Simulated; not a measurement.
## Ag(111) / 3 layers Ti(0001) / Ag(111): conductance against the functional

Aim: how far does the functional move the conductance of Ag(111) / 3 layers Ti(0001) / Ag(111), and what does each rung cost?

Main program and level: unnamed code; plane-wave DFT, LDA, PAW files; ballistic transport by layer matching (Landauer), zero bias, in the first sound run; inputs show where later runs differ.

**1. The structure**

The cell holds 11 atoms: 8 Ag and 3 Ti. Cell: a = 2.889 Å, b = 2.889 Å, c = 26.200 Å, α = 90.0°, β = 90.0°, γ = 120.0°. It derives from Ag and Ti. Regions: lead, 8 atoms (8 Ag); films, 3 atoms (3 Ti). The structure is stacked along c, and the current runs across the ab planes.

**2. Rung 1**

This rung of a ladder sets the functional to lda, with a cutoff of 420 eV. Energies from -0.27 to 0.27 eV in steps of 0.036 eV cover the slope of the Fermi function at 300 K, so the program can form a conductance.

File input.yaml:

```yaml
crystal:
  lattice:
    - [2.8893797293, 0.0, 0.0]
    - [-1.4446898646, 2.5022762467, 0.0]
    - [0.0, 0.0, 26.2003854719]
  atoms:
    - { symbol: Ag, position: [0.0, 0.0, 0.0450216405] }
    - { symbol: Ag, position: [0.3333333333, 0.6666666667, 0.1350649214] }
    - { symbol: Ag, position: [0.6666666667, 0.3333333333, 0.2251082024] }
    - { symbol: Ag, position: [0.0, 0.0, 0.3151514833] }
    - { symbol: Ti, position: [0.3333333333, 0.6666666667, 0.4067820825] }
    - { symbol: Ti, position: [0.6666666667, 0.3333333333, 0.5] }
    - { symbol: Ti, position: [0.3333333333, 0.6666666667, 0.5932179175] }
    - { symbol: Ag, position: [0.6666666667, 0.3333333333, 0.6848485167] }
    - { symbol: Ag, position: [0.0, 0.0, 0.7748917976] }
    - { symbol: Ag, position: [0.3333333333, 0.6666666667, 0.8649350786] }
    - { symbol: Ag, position: [0.6666666667, 0.3333333333, 0.9549783595] }
kpoints:
  mp_grid: { grid: [12, 12, 1] }
hamiltonian:
  xc: lda
scf:
  occupations: { method: fermi_dirac, width: 0.1 }
output:
  transmission:
    leads: [[0, 1]]
    kmesh: [18, 18]
    e_range: [-0.27, 0.27]
    de: 0.036
```

Command:

```bash
$ dft run input.yaml --threads 4 --pin off --max-ram 8192MiB --backend cpu --events-out ev --progress --plain --runs-dir out
```

Numbers of over 12 decimals in the logs are rounded to 6 here.

The program printed:

```text
Engine: dft, aarch64-unknown-linux-gnu
Pseudopotentials: kind: paw
Pseudopotential: Ag, paw, valence charge 19, recommended cutoff 420 eV (normal), Ag.paw
Pseudopotential: Ti, paw, valence charge 12, recommended cutoff 420 eV (normal), Ti.paw
Functional definition: SPW92
  exchange = slater_x
  correlation = pw_c
Crystal: 11 atoms, lattice volume = 189.429 Å³
Basis set: ecut = 420 eV, 3687 PW (Γ)
Bands: 113, of which v1, the nominal top of the filled ones, is band 94 counted from 1 (93 counted from 0)
Symmetry: 6 space group operations
Space group: P3m1 (ITA 156), of the structure as read, at distance tolerance 5.7e-5 Å
k-points: 19 of 144 (time reversal used)
Non-local potential: Ag, projectors of the file, l = 0: 3, l = 1: 2, l = 2: 2, l = 3: 1
Non-local potential: Ti, projectors of the file, l = 0: 3, l = 1: 2, l = 2: 3, l = 3: 1
PAW form: soft (Blöchl's): semilocal exchange-correlation on the pseudo side does not see the compensation charge
PAW frozen core: Ag, regenerated for the run's functional, and the local potential with it (the file was generated under x = pbe(κ = 0.804, μ = 0.219515), c = pbe(β = 0.066725))
PAW frozen core: Ti, regenerated for the run's functional, and the local potential with it (the file was generated under x = pbe(κ = 0.804, μ = 0.219515), c = pbe(β = 0.066725))
PAW one-centre angular grid: Ag, 590 points (default); XC on 64 Gauss nodes
PAW one-centre angular grid: Ti, 590 points (default); XC on 64 Gauss nodes
Initial density: superposition of atomic densities (neutral atoms: chi_scale 0, normalization atom), corrected by the library's trained network
Initial wavefunctions: pseudopotential atomic-orbital guess
Functional: x = slater, c = lda
SCF iter   1: F=—  HF=-67015.812079 eV  |F-HF|=—  |Δ(HF+E_count)|=         —  Δρ=1.44e-2  dr2=2.47e0  ethr=1.77e-3  ⟨swp⟩=3.8  Hψ=6004  notcnv=0  defer=6
preconditioner: auto → Kerker (q_TF=auto, 2.725 Å⁻¹)  [metal: Δε(μ)=0.024 eV  Ē_g=6.608 eV  σ=0.100 eV  W_gap=0.06  n_scr=76 (ndim 8)  ℏωp=27.0 eV  f_vac=0.000  D(μ)=7.60/eV (n_scr^D=76)]
SCF iter   2: F=—  HF=-67015.731847 eV  |F-HF|=—  |Δ(HF+E_count)|=   8.02e-2  Δρ=5.78e-3  dr2=6.84e-1  ethr=1.32e-3  ⟨swp⟩=1.0  Hψ=2470  notcnv=0  defer=29
SCF iter   3: F=—  HF=-67015.714307 eV  |F-HF|=—  |Δ(HF+E_count)|=   1.75e-2  Δρ=1.44e-3  dr2=6.48e-2  ethr=3.64e-4  ⟨swp⟩=1.0  Hψ=2099  notcnv=0  defer=30
SCF iter   4: F=—  HF=-67015.713054 eV  |F-HF|=—  |Δ(HF+E_count)|=   1.25e-3  Δρ=4.07e-4  dr2=3.92e-3  ethr=3.45e-5  ⟨swp⟩=1.0  Hψ=2099  notcnv=0  defer=30
SCF iter   5: F=—  HF=-67015.712887 eV  |F-HF|=—  |Δ(HF+E_count)|=   1.67e-4  Δρ=1.12e-4  dr2=1.01e-3  ethr=2.09e-6  ⟨swp⟩=1.1  Hψ=2100  notcnv=0  defer=30
SCF iter   6: F=—  HF=-67015.712869 eV  |F-HF|=—  |Δ(HF+E_count)|=   1.85e-5  Δρ=4.59e-5  dr2=1.12e-4  ethr=5.38e-7  ⟨swp⟩=1.0  Hψ=2099  notcnv=0  defer=30
SCF iter   7: F=—  HF=-67015.712806 eV  |F-HF|=—  |Δ(HF+E_count)|=   6.26e-5  Δρ=2.16e-5  dr2=6.42e-6  ethr=5.98e-8  ⟨swp⟩=1.0  Hψ=2099  notcnv=0  defer=30
SCF iter   8: F=—  HF=-67015.712917 eV  |F-HF|=—  |Δ(HF+E_count)|=   1.11e-4  Δρ=5.53e-6  dr2=5.27e-7  ethr=3.42e-9  ⟨swp⟩=1.0  Hψ=2109  notcnv=0  defer=33
SCF iter   9: F=-67015.712917 eV  HF=-67015.712917 eV  |F-HF|=5.64e-8  |Δ(HF+E_count)|=   1.60e-8  Δρ=2.00e-6  dr2=5.94e-8  ethr=5.32e-11  ⟨swp⟩=6.9  Hψ=4736  notcnv=0
SCF 1 converged in 9 iterations: F = -67015.712917 eV  dr2 = 5.94e-8
  greatest PAW one-centre occupation: 1.003 electrons in one spin orbital (limit 2), on the Ag atom at site 3 (counted from 0), in its partial waves of l = 0
transmission: 126 of 1221 steps passed
transmission: 250 of 1221 steps passed
[...]
transmission: 1221 of 1221 steps passed
SCF converged after 9 iterations
Free energy (F): -67015.712917 eV
Harris-Foulkes:  -67015.712917 eV  (|F-HF|=5.64e-8)
Internal energy: -67015.475321 eV  (E = F + TS)
E sigma→0 (E₀):  -67015.594119 eV
Entropy (-TS):   -0.237596 eV (-21.600 meV/atom)
Fermi energy:    15.777461 eV
--- Per-component energies (eV) ---
  E_band       = -2479.474479
  E_kinetic    = 5032.789958
  E_local      = -35545.297616  (includes V_loc(G=0)·N_el)
  E_nonlocal   = 726.446403
  E_hartree    = 16682.122373
  E_xc         = -1758.782811
  E_vxc        = -2240.894836  (∫ρ·V_xc dr)
  E_paw        = -33156.858404  (= ΣΔE_a)
  E_vpaw       = -3816.779255  (= ΣTr[D̂ρ^β])
  E_aug_tail   = 0.002444  (compensation charges beyond the density's cutoff)
  E_ewald      = -19002.673979
  E_core_change = 6.776311  (= ΣΔE_core)
  E_smearing   = -0.237596  (= −TS)
  E_closure    = -0.000000  (closes the sum)
  Σ components = -67015.712917   (vs F -67015.712917, Δ=0.00e0)
--- Band table (eV; the first three rows and the last of 19) ---
  k-point 0: bands = [... 90 lower, 12.8770, 12.8770, 13.0437, 14.0535, 14.9890, 15.3503, 15.8064, 16.0858, ... 15 higher]
  k-point 1: bands = [... 90 lower, 12.8864, 13.2242, 13.5539, 14.3659, 15.2634, 15.6911, 15.7619, 16.1008, ... 15 higher]
  k-point 2: bands = [... 90 lower, 13.0712, 13.8567, 14.1133, 14.8698, 15.4540, 15.8748, 15.9847, 16.2419, ... 15 higher]
  k-point 18: bands = [... 90 lower, 15.7181, 15.8183, 15.9591, 16.0701, 17.2040, 17.9841, 17.9894, 18.1465, ... 15 higher]
--- Transmission ---
  basis      : 61 plane waves across, 33 finite elements along
  points     : 37, standing for a mesh of 18 x 18
  filling    : by the input's occupations and mesh, since the crystals that have channels conduct as metals do. If one of these is a semiconductor, that mesh has misplaced its level
  energies   : 16 from -0.270000 to 0.270000 eV about the Fermi level, 0.036000 eV apart; the leads are filled to 0.000000 eV, and channels, transmission and decay are at 0.018000 eV
  crystal 0  : Ag1, at the sites [0, 1], period 2.3592 Å, over 18.87 Å; its Hamiltonian steps by up to 4.4 meV
    offset         : up to 0.0000 Å between an atom of the period and one for which it stands
    filled         : 32.8 meV under the level at which it is neutral
    channels       : 8.055556e-1 a spin
    conductance    : 8.6345e14 S/m² at 300 K; may be off by some 0.0 % by where its bands' edges are placed, 7.8 % from the k-mesh, 0.0 % from the distance to neutral
    slowest decay  : 0.0617 /Å at (0.0556, 0.0000)
  junction   : crystal 0 to crystal 0, 0.70 to 24.54 Å
    transmission   : 2.121341e-1 a spin
    conductance    : 2.3859e14 S/m² at 300 K (2.1189e14 on every other point, 2.3855e14 on every other energy)
    error estimate : 0.0 % from the energy spacing and 0.0 % from band edges of the leads and from resonances (wavevectors taken as independent; lower de), 22.5 % from the k-mesh, 1.7 % from the steps of its leads' Hamiltonians or their offsets (lay more layers), 0.3 % from the distance to neutral
    resistance     : 3.0331e-3 Ω µm² beyond half of each lead's own
```

Elapsed: 26 s, on 4 threads of Arm Neoverse V2, shared host; peak memory 0.84 GiB.

Numbers from this step:

```yaml
free_energy: -67015.7129 eV
energy_at_zero_smearing: -67015.5941 eV
fermi_energy: 15.78 eV
cell_area: 7.230 Å²
step_of_the_lead_s_potential: 4.4 meV
ballistic_conductance_of_the_lead: 8.63e14 S/m²
estimated_errors_of_the_lead_s_conductance: 0, 7.8, 0 % (band edges, k-mesh, distance from neutral)
lead_conductance_per_cell: 0.8057 G₀
conductance_of_the_junction: 2.39e14 S/m²
junction_conductance_per_cell: 0.2226 G₀
estimated_errors_of_the_junction_s_conductance: 0, 0, 22.5, 1.7, 0.3 % (energy step, band edges, k-mesh, leads' steps, distance from neutral)
area_resistance_that_the_stack_adds_contact_term_taken_off_spin_by_spin: 3.033 fΩ m²
```

Per spin. The transmission, zone mean by energy, zero at the Fermi level:

```csv
energy (eV),"transmission, zone mean"
-0.270,0.433
-0.234,0.396
-0.198,0.338
-0.162,0.327
-0.126,0.295
-0.090,0.244
-0.054,0.226
-0.018,0.219
0.018,0.212
0.054,0.236
0.090,0.231
0.126,0.240
0.162,0.266
0.198,0.258
0.234,0.282
0.270,0.298
```

Per spin. Table of open channels, zone mean, lead by energy, zero at the Fermi level:

```csv
energy (eV),"open channels, zone mean, lead"
-0.270,0.824
-0.234,0.824
-0.198,0.824
-0.162,0.824
-0.126,0.824
-0.090,0.806
-0.054,0.806
-0.018,0.806
0.018,0.806
0.054,0.806
0.090,0.806
0.126,0.806
0.162,0.806
0.198,0.806
0.234,0.806
0.270,0.806
```

Transmission over k1 and k2. At -0.0180 eV from the Fermi level (the log's summary may quote the solved energy on the other side of it).

Ten even steps from '_' (0.000) to '@' (0.952):
```
@@@@##::______::##@@@@______________
%%##++::________::++##%%____________
::::::..__..__..__..::::::__________
__________::----::__________________
______..::++::..::++::..____________
::______--::::....::::--______::____
%%::__..--....__..__....--..__::%%__
@@##::__::::....____....::::__::##@@
%%@@++..__++::__________::++__..++@@
@@@@##::__::::....____....::::__::##
%%__%%::__..--....__..__....--..__::
::____::______--::::....::::--______
______________..::++::..::++::..____
____________________::----::________
::__________::::::..__..__..__..::::
%%____________%%##++::________::++##
@@______________@@@@##::______::##@@
%%@@%%::____::%%@@%%@@%%::____::%%@@
```
Columns: k1 (b1) from -0.5 to 0.444; rows upwards: k2 (b2) from -0.5 to 0.444.

The lead's potential steps by 4.4 meV from period to period, small in itself. The program estimates the junction's conductance to 22 % from the k-mesh, 0.3 % from the leads' distance from neutral and 1.7 % from their steps.

By hand: 1/G − 1/G_lead = 1/0.2386 − 1/0.8635 = 3.03 fΩ m² with G in 10¹⁵ S/m².

**3. Rung 2**

This rung of a ladder sets the functional to pbesol, with a cutoff of 420 eV.

This step: plane-wave DFT, PBEsol, PAW files; ballistic transport by layer matching (Landauer), zero bias.

input.yaml: that of step 2 with these lines changed.

```diff
@@ -20,3 +20,3 @@
 hamiltonian:
-  xc: lda
+  xc: pbesol
 scf:
```

The program printed:

```text
[...]
Crystal: 11 atoms, lattice volume = 189.429 Å³
Basis set: ecut = 420 eV, 3687 PW (Γ)
Bands: 113, of which v1, the nominal top of the filled ones, is band 94 counted from 1 (93 counted from 0)
Symmetry: 6 space group operations
[...]
k-points: 19 of 144 (time reversal used)
[...]
--- Transmission ---
  basis      : 61 plane waves across, 33 finite elements along
  points     : 37, standing for a mesh of 18 x 18
[...]
filled         : 34.9 meV under the level at which it is neutral
    channels       : 8.055556e-1 a spin
[...]
slowest decay  : 0.0666 /Å at (0.0556, 0.0000)
  junction   : crystal 0 to crystal 0, 0.70 to 24.54 Å
    transmission   : 2.067045e-1 a spin
[...]
resistance     : 3.2860e-3 Ω µm² beyond half of each lead's own
[key lines of the parts left out:]
SCF converged after 9 iterations
Free energy (F): -67599.500030 eV
Fermi energy:    15.989253 eV
```

Elapsed: 26 s, on 4 threads; peak memory 0.85 GiB; 98 s of CPU time.

Numbers from this step:

```yaml
free_energy: -67599.5000 eV
energy_at_zero_smearing: -67599.3824 eV
fermi_energy: 15.99 eV
step_of_the_lead_s_potential: 4 meV
lead_conductance_per_cell: 0.8056 G₀
conductance_of_the_junction: 2.25e14 S/m²
junction_conductance_per_cell: 0.2100 G₀
estimated_errors_of_the_junction_s_conductance: 0, 0, 22.2, 1.8, 0.4 % (energy step, band edges, k-mesh, leads' steps, distance from neutral)
area_resistance_that_the_stack_adds_contact_term_taken_off_spin_by_spin: 3.286 fΩ m²
```

Per spin. The transmission, zone mean by energy, zero at the Fermi level:

```csv
energy (eV),"transmission, zone mean"
-0.270,0.428
-0.234,0.397
-0.198,0.328
-0.162,0.326
-0.126,0.289
-0.090,0.234
-0.054,0.214
-0.018,0.206
0.018,0.207
0.054,0.196
0.090,0.221
0.126,0.227
0.162,0.253
0.198,0.254
0.234,0.269
0.270,0.282
```

The conductance of the junction is 2.3e14 S/m², 5.7 % under the 2.4e14 S/m² of the last finished run, within the error estimates, leads' steps apart, of 22 and 22 %.

**4. Rung 3**

This rung of a ladder sets the functional to pbe, with a cutoff of 420 eV.

This step: plane-wave DFT, PBE, PAW files; ballistic transport by layer matching (Landauer), zero bias.

input.yaml: that of step 3 with these lines changed.

```diff
@@ -20,3 +20,3 @@
 hamiltonian:
-  xc: pbesol
+  xc: pbe
 scf:
```

The program printed:

```text
[...]
Crystal: 11 atoms, lattice volume = 189.429 Å³
Basis set: ecut = 420 eV, 3687 PW (Γ)
Bands: 113, of which v1, the nominal top of the filled ones, is band 94 counted from 1 (93 counted from 0)
Symmetry: 6 space group operations
[...]
k-points: 19 of 144 (time reversal used)
[...]
--- Transmission ---
  basis      : 61 plane waves across, 33 finite elements along
  points     : 37, standing for a mesh of 18 x 18
[...]
filled         : 34.5 meV under the level at which it is neutral
    channels       : 8.055556e-1 a spin
[...]
slowest decay  : 0.0610 /Å at (0.0556, 0.0000)
  junction   : crystal 0 to crystal 0, 0.70 to 24.54 Å
    transmission   : 2.038528e-1 a spin
[...]
resistance     : 3.3517e-3 Ω µm² beyond half of each lead's own
[key lines of the parts left out:]
SCF converged after 9 iterations
Free energy (F): -68223.218409 eV
Fermi energy:    16.183150 eV
```

Run time: 26 s. Hardware: 4 threads; peak memory 0.84 GiB; 98 s of CPU time.

Numbers from this step:

```yaml
free_energy: -68223.2184 eV
energy_at_zero_smearing: -68223.1011 eV
fermi_energy: 16.18 eV
step_of_the_lead_s_potential: 4.2 meV
lead_conductance_per_cell: 0.8057 G₀
conductance_of_the_junction: 2.22e14 S/m²
junction_conductance_per_cell: 0.2069 G₀
estimated_errors_of_the_junction_s_conductance: 0, 0, 22.2, 1.9, 0.4 % (energy step, band edges, k-mesh, leads' steps, distance from neutral)
area_resistance_that_the_stack_adds_contact_term_taken_off_spin_by_spin: 3.352 fΩ m²
```

The conductance of the junction is 2.2e14 S/m², 1.5 % under the 2.3e14 S/m² of the last finished run, within the error estimates, leads' steps apart, of 22 and 22 %.

(Continued in part 2 of 2.)

[Logs are printed without paths, hosts, clocks, repeated set-up lines and the standing remarks that a program may print on its own settings, such as how far it seeks lower states.]

[Hosts, paths, dates, database ids (printed as entryN), source tags and the programs' standing remarks are cut or masked in the printed files.]
